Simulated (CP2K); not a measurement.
# Inner-shell spectrum of s-triazine, part 2 of 2

Aim: the absorption lines of gas-phase s-triazine (C K edge), atom by atom, and how they depend on functional, basis and the core-level correction.

CP2K 2026.2; core excitations of s-triazine by linear-response TDDFT with core-valence separation.

So far. Step 4 (GW2X correction, C K edge): Against PBEh(45%) in aug-cc-pVDZ, the leading line moves by +5.89 eV, to 287.70 eV. Step 5 (Another functional, C K edge): Against PBEh(45%) in aug-cc-pVDZ, the leading line moves by -12.41 eV, to 269.40 eV; the strength of C1's goes from 0.0646 to 0.0289. The next line of C1 over the strength cut lies 2.79 eV higher, against 4.91.

## (6) Another basis, C K edge

Level of this step: core excitations by linear-response TDDFT with core-valence separation, all-electron GAPW, PBEh(45%) (CP2K).

Changed: basis from aug-cc-pVDZ to 6-31G*.

Contents of run.inp:

```
&GLOBAL
  PROJECT mol
  RUN_TYPE ENERGY
  PRINT_LEVEL LOW
  PREFERRED_DIAG_LIBRARY SCALAPACK
&END GLOBAL
&FORCE_EVAL
  &DFT
    BASIS_SET_FILE_NAME EMSL_BASIS_SETS
    POTENTIAL_FILE_NAME POTENTIAL
    AUTO_BASIS RI_XAS MEDIUM
    CHARGE 0
    &MGRID
      CUTOFF 300
      REL_CUTOFF 50
      NGRIDS 5
    &END MGRID
    &QS
      METHOD GAPW
    &END QS
    &POISSON
      PERIODIC NONE
      PSOLVER WAVELET
    &END POISSON
    &SCF
      SCF_GUESS ATOMIC
      EPS_SCF 1.0E-07
      MAX_SCF 60
    &END SCF
    &XC
      &XC_FUNCTIONAL
        &HYB_GGA_XC_PBEH
          _BETA 0.45
        &END HYB_GGA_XC_PBEH
      &END XC_FUNCTIONAL
      &HF
        FRACTION 0.45
        &MEMORY
          MAX_MEMORY 4800
        &END MEMORY
      &END HF
    &END XC
    &XAS_TDP
      &DONOR_STATES
        DEFINE_EXCITED BY_INDEX
        ATOM_LIST 1
        STATE_TYPES 1s
        N_SEARCH 6
        LOCALIZE
      &END DONOR_STATES
      TAMM_DANCOFF T
      N_EXCITED 30
      GRID C 150 200
      &KERNEL
        RI_REGION 3
        &XC_FUNCTIONAL
          &HYB_GGA_XC_PBEH
            _BETA 0.45
          &END HYB_GGA_XC_PBEH
        &END XC_FUNCTIONAL
        &EXACT_EXCHANGE
          FRACTION 0.45
        &END EXACT_EXCHANGE
      &END KERNEL
    &END XAS_TDP
    &LOCALIZE
    &END LOCALIZE
  &END DFT
  &SUBSYS
    &CELL
      ABC 13 13 13
      PERIODIC NONE
    &END CELL
    &TOPOLOGY
      &CENTER_COORDINATES
      &END CENTER_COORDINATES
    &END TOPOLOGY
    &COORD
      C     1.188095   -0.523513    0.045548
      N     0.152520   -1.375189   -0.059952
      C    -1.043781   -0.765932   -0.106122
      N    -1.265325    0.558567   -0.052790
      C    -0.144006    1.289563    0.061035
      N     1.112475    0.816195    0.113830
      H     2.188187   -0.963656    0.078310
      H    -1.922211   -1.410485   -0.196337
      H    -0.265954    2.374450    0.116479
    &END COORD
    &KIND C
      BASIS_SET 6-31G*
      POTENTIAL ALL
    &END KIND
    &KIND N
      BASIS_SET 6-31G*
      POTENTIAL ALL
    &END KIND
    &KIND H
      BASIS_SET 6-31G*
      POTENTIAL ALL
    &END KIND
  &END SUBSYS
&END FORCE_EVAL
```

Command:

```sh
$ OMP_NUM_THREADS=2 cp2k.psmp -i run.inp -o run.out
```

Numbers of over 12 decimals in the logs are rounded to 6 here.

Log:

```text
 [... SCF ...]
 Total energy:                                              -280.050017
 [...]
  # Start of calculations for donor state of type 1s for atom   1 of kind C
    The following localized MO(s) have been associated with the donor state(s)
    based on the overlap with the components of a minimal STO basis:
                                             Spin   MO index     overlap(sum)
                                                1          4          1.00000
    The next best overlap for spin 1 is 0.00000 for MO with index    1
    Mulliken population analysis retricted to the associated MO(s) yields:
                                                  Spin  MO index     charge
                                                     1         4      1.001
    Calculations done:
    First singlet XAS excitation energy (eV):                281.814926
  !===========================================================================!
  !     End of TDDFPT driven X-rays absorption spectroscopy calculations      !
  !===========================================================================!
 ENERGY| Total FORCE_EVAL ( QS ) energy [hartree]           -280.050017
```

Elapsed: 21 s, on 2 threads of Arm Neoverse V2, shared host; peak memory 1.2 GiB; 34 s of CPU time.

Against PBEh(45%) in aug-cc-pVDZ, the leading lines stay where they were. The next line of C1 over the strength cut lies 6.42 eV higher, against 4.91.

```csv
atom,energy (eV),states,"strength, one atom"
"C1 (bonded to 2 N and H), 3 alike",281.81,1,0.0637
,288.23,1,0.0344
,289.23,1,0.0062
,290.55,1,0.0249
```

## (7) Scalar relativity, C K edge

Changed: relativity from none to ZORA.

Contents of run.inp:

```
&GLOBAL
  PROJECT mol
  RUN_TYPE ENERGY
  PRINT_LEVEL LOW
  PREFERRED_DIAG_LIBRARY SCALAPACK
&END GLOBAL
&FORCE_EVAL
  &DFT
    BASIS_SET_FILE_NAME EMSL_BASIS_SETS
    POTENTIAL_FILE_NAME POTENTIAL
    AUTO_BASIS RI_XAS MEDIUM
    CHARGE 0
    &MGRID
      CUTOFF 300
      REL_CUTOFF 50
      NGRIDS 5
    &END MGRID
    &QS
      METHOD GAPW
    &END QS
    &POISSON
      PERIODIC NONE
      PSOLVER WAVELET
    &END POISSON
    &SCF
      SCF_GUESS ATOMIC
      EPS_SCF 1.0E-07
      MAX_SCF 60
    &END SCF
    &RELATIVISTIC
      METHOD ZORA
      ZORA_TYPE MP
      TRANSFORMATION ATOM
    &END RELATIVISTIC
    &XC
      &XC_FUNCTIONAL
        &HYB_GGA_XC_PBEH
          _BETA 0.45
        &END HYB_GGA_XC_PBEH
      &END XC_FUNCTIONAL
      &HF
        FRACTION 0.45
        &MEMORY
          MAX_MEMORY 4800
        &END MEMORY
      &END HF
    &END XC
    &XAS_TDP
      &DONOR_STATES
        DEFINE_EXCITED BY_INDEX
        ATOM_LIST 1
        STATE_TYPES 1s
        N_SEARCH 6
        LOCALIZE
      &END DONOR_STATES
      TAMM_DANCOFF T
      N_EXCITED 30
      GRID C 150 200
      &KERNEL
        RI_REGION 3
        &XC_FUNCTIONAL
          &HYB_GGA_XC_PBEH
            _BETA 0.45
          &END HYB_GGA_XC_PBEH
        &END XC_FUNCTIONAL
        &EXACT_EXCHANGE
          FRACTION 0.45
        &END EXACT_EXCHANGE
      &END KERNEL
    &END XAS_TDP
    &LOCALIZE
    &END LOCALIZE
  &END DFT
  &SUBSYS
    &CELL
      ABC 13 13 13
      PERIODIC NONE
    &END CELL
    &TOPOLOGY
      &CENTER_COORDINATES
      &END CENTER_COORDINATES
    &END TOPOLOGY
    &COORD
      C     1.188095   -0.523513    0.045548
      N     0.152520   -1.375189   -0.059952
      C    -1.043781   -0.765932   -0.106122
      N    -1.265325    0.558567   -0.052790
      C    -0.144006    1.289563    0.061035
      N     1.112475    0.816195    0.113830
      H     2.188187   -0.963656    0.078310
      H    -1.922211   -1.410485   -0.196337
      H    -0.265954    2.374450    0.116479
    &END COORD
    &KIND C
      BASIS_SET aug-cc-pVDZ
      POTENTIAL ALL
    &END KIND
    &KIND N
      BASIS_SET aug-cc-pVDZ
      POTENTIAL ALL
    &END KIND
    &KIND H
      BASIS_SET aug-cc-pVDZ
      POTENTIAL ALL
    &END KIND
  &END SUBSYS
&END FORCE_EVAL
```

Log:

```text
 [... SCF ...]
 Total energy:                                              -280.276421
 [...]
  # Start of calculations for donor state of type 1s for atom   1 of kind C
    The following localized MO(s) have been associated with the donor state(s)
    based on the overlap with the components of a minimal STO basis:
                                             Spin   MO index     overlap(sum)
                                                1          4          0.99917
    The next best overlap for spin 1 is 0.00000 for MO with index    1
    Mulliken population analysis retricted to the associated MO(s) yields:
                                                  Spin  MO index     charge
                                                     1         4      1.000
    Calculations done:
    First singlet XAS excitation energy (eV):                282.106214
  !===========================================================================!
  !     End of TDDFPT driven X-rays absorption spectroscopy calculations      !
  !===========================================================================!
 ENERGY| Total FORCE_EVAL ( QS ) energy [hartree]           -280.276421
```

Run time: 41 s. Hardware: 2 threads; peak memory 1.7 GiB.

Against PBEh(45%) in aug-cc-pVDZ, the leading line moves by +0.30 eV, to 282.11 eV.

## (8) A changed run, C K edge

In this try the input is made faulty on purpose, to show what that does.

Contents of run.inp:

```
&GLOBAL
  PROJECT mol
  RUN_TYPE ENERGY
  PRINT_LEVEL LOW
  PREFERRED_DIAG_LIBRARY SCALAPACK
&END GLOBAL
&FORCE_EVAL
  &DFT
    BASIS_SET_FILE_NAME EMSL_BASIS_SETS
    POTENTIAL_FILE_NAME POTENTIAL
    AUTO_BASIS RI_XAS MEDIUM
    CHARGE 0
    &MGRID
      CUTOFF 300
      REL_CUTOFF 50
      NGRIDS 5
    &END MGRID
    &QS
      METHOD GAPW
    &END QS
    &POISSON
      PERIODIC NONE
      PSOLVER WAVELET
    &END POISSON
    &SCF
      SCF_GUESS RESTART
      EPS_SCF 1.0E-07
      MAX_SCF 60
    &END SCF
    &XC
      &XC_FUNCTIONAL
        &HYB_GGA_XC_PBEH
          _BETA 0.45
        &END HYB_GGA_XC_PBEH
      &END XC_FUNCTIONAL
      &HF
        FRACTION 0.45
        &MEMORY
          MAX_MEMORY 4800
        &END MEMORY
      &END HF
    &END XC
    &XAS_TDP
      &DONOR_STATES
        DEFINE_EXCITED BY_INDEX
        ATOM_LIST 1
        STATE_TYPES 1s
        N_SEARCH 6
      &END DONOR_STATES
      TAMM_DANCOFF T
      N_EXCITED 30
      GRID C 150 200
      &KERNEL
        RI_REGION 3
        &XC_FUNCTIONAL
          &HYB_GGA_XC_PBEH
            _BETA 0.45
          &END HYB_GGA_XC_PBEH
        &END XC_FUNCTIONAL
        &EXACT_EXCHANGE
          FRACTION 0.45
        &END EXACT_EXCHANGE
      &END KERNEL
    &END XAS_TDP
  &END DFT
  &SUBSYS
    &CELL
      ABC 13 13 13
      PERIODIC NONE
    &END CELL
    &TOPOLOGY
      &CENTER_COORDINATES
      &END CENTER_COORDINATES
    &END TOPOLOGY
    &COORD
      C     1.188095   -0.523513    0.045548
      N     0.152520   -1.375189   -0.059952
      C    -1.043781   -0.765932   -0.106122
      N    -1.265325    0.558567   -0.052790
      C    -0.144006    1.289563    0.061035
      N     1.112475    0.816195    0.113830
      H     2.188187   -0.963656    0.078310
      H    -1.922211   -1.410485   -0.196337
      H    -0.265954    2.374450    0.116479
    &END COORD
    &KIND C
      BASIS_SET aug-cc-pVDZ
      POTENTIAL ALL
    &END KIND
    &KIND N
      BASIS_SET aug-cc-pVDZ
      POTENTIAL ALL
    &END KIND
    &KIND H
      BASIS_SET aug-cc-pVDZ
      POTENTIAL ALL
    &END KIND
  &END SUBSYS
&END FORCE_EVAL
```

Log:

```text
 [... SCF ...]
 Total energy:                                              -280.093173
 [...]
  # Start of calculations for donor state of type 1s for atom   1 of kind C
    The following canonical MO(s) have been associated with the donor state(s)
    based on the overlap with the components of a minimal STO basis:
                                             Spin   MO index     overlap(sum)
                                                1          4          1.00075
    The next best overlap for spin 1 is 0.00000 for MO with index    1
    Mulliken population analysis retricted to the associated MO(s) yields:
                                                  Spin  MO index     charge
                                                     1         4      1.001
    Calculations done:
    First singlet XAS excitation energy (eV):                281.811103
  !===========================================================================!
  !     End of TDDFPT driven X-rays absorption spectroscopy calculations      !
  !===========================================================================!
 ENERGY| Total FORCE_EVAL ( QS ) energy [hartree]           -280.093173
```

The job ended after 13 s (2 threads; peak memory 1.7 GiB; 24 s of CPU time).

The input has a fault: the core orbitals of equivalent atoms are not localised. Against PBEh(45%) in aug-cc-pVDZ, the leading lines stay where they were.

The donor orbital has only 100 % of its charge on the excited atom.

```csv
atom,energy (eV),states,"strength, one atom"
"C1 (bonded to 2 N and H), 3 alike",281.81,1,0.0648
,286.72,1,0.0140
,287.69,1,0.0038
,288.74,1,0.0026
```

## (9) The C K edge level by level

```csv
level,exact exchange (%),C1 (eV)
PBE,0,269.40
PBEh(45%),45,281.81
PBEh(45%) + GW2X,45,287.70
```

Leading lines.

## (10) Summary of results

```
C 1s ionisation energy, PBEh(45%) + GW2X  : C1 294.67 eV
C K edge, leading lines, PBEh(45%) + GW2X : C1 287.70 eV
```

In words: ZORA raises the C K line by 0.30 eV in this basis. At the C K edge the leading line of C1 moves from 269.4 eV (PBE) to 281.8 eV (PBEh(45%)); with GW2X it lies at 287.7 eV (PBEh(45%)). Lines are vertical, at one geometry, with no vibrational structure. GW2X ionisation energies and lines can be off by 1 to 2 eV either way, and a good line position may hide errors that cancel. These values hold no scalar relativity, about 0.1 eV for C 1s. Rydberg lines, and the discretised continuum above threshold, depend on the basis and the box.

[Banner, clock and machine lines of the logs are left out without a mark of their own.]

[Logs are printed without paths, hosts, clocks, repeated set-up lines and the standing remarks that a program may print on its own settings, such as how far it seeks lower states.]

[Hosts, paths, dates, database ids (printed as entryN), source tags and the programs' standing remarks are cut or masked in the printed files.]
